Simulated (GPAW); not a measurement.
Entries from a set of simulations; values are calculated unless marked as measured.

```
! title: Ballistic transport through CO in line between two C chains, cheap and dear
! method: GPAW LCAO, PAW setups; Landauer transmission from Green's functions with principal layers (ASE), zero bias (and 1 further level or step)
! program: GPAW 26.7.0
! settings of one run: DZP basis, PBE, grid spacing 0.18 Å, smearing width 0.1 eV, energies (-2, 2, 0.05) eV, broadening 0.0001 eV, 1×1×4 SCF mesh, 22 k-points along the leads, period 5.12 Å, temperature 500 K, bias (0.1, 0.2, 0.5, 1, 1.5, 2) V
! cost: 6 runs, 3.8 min in all on 1 thread of Arm Neoverse N1, shared host (the runs of this entry)
! notes: The geometry was built from estimated bond lengths and not relaxed, so the numbers describe this model structure. The currents use the zero-bias T(E) throughout, which holds only while the bias is small against the distance to the nearest feature.
! conductance: 1.63 G₀
! transmission at the Fermi level, mean of the spins: 1.63
! thermopower: about 0 (under 1.5 μV/K)
! open channels of the lead there: 2
CELL_PARAMETERS angstrom
9.00000 0.00000 0.00000
0.00000 9.00000 0.00000
0.00000 0.00000 17.68990
ATOMIC_POSITIONS crystal
C 0.50000 0.50000 0.03618
C 0.50000 0.50000 0.10854
C 0.50000 0.50000 0.18089
C 0.50000 0.50000 0.25325
C 0.50000 0.50000 0.32561
C 0.50000 0.50000 0.39797
C 0.50000 0.50000 0.47032
O 0.50000 0.50000 0.53590
C 0.50000 0.50000 0.60203
C 0.50000 0.50000 0.67439
C 0.50000 0.50000 0.74675
C 0.50000 0.50000 0.81911
C 0.50000 0.50000 0.89146
C 0.50000 0.50000 0.96382
```

[Logs are printed without paths, hosts, clocks, repeated set-up lines and the standing remarks that a program may print on its own settings, such as how far it seeks lower states.]

[Hosts, paths, dates, database ids (printed as entryN), source tags and the programs' standing remarks are cut or masked in the printed files.]
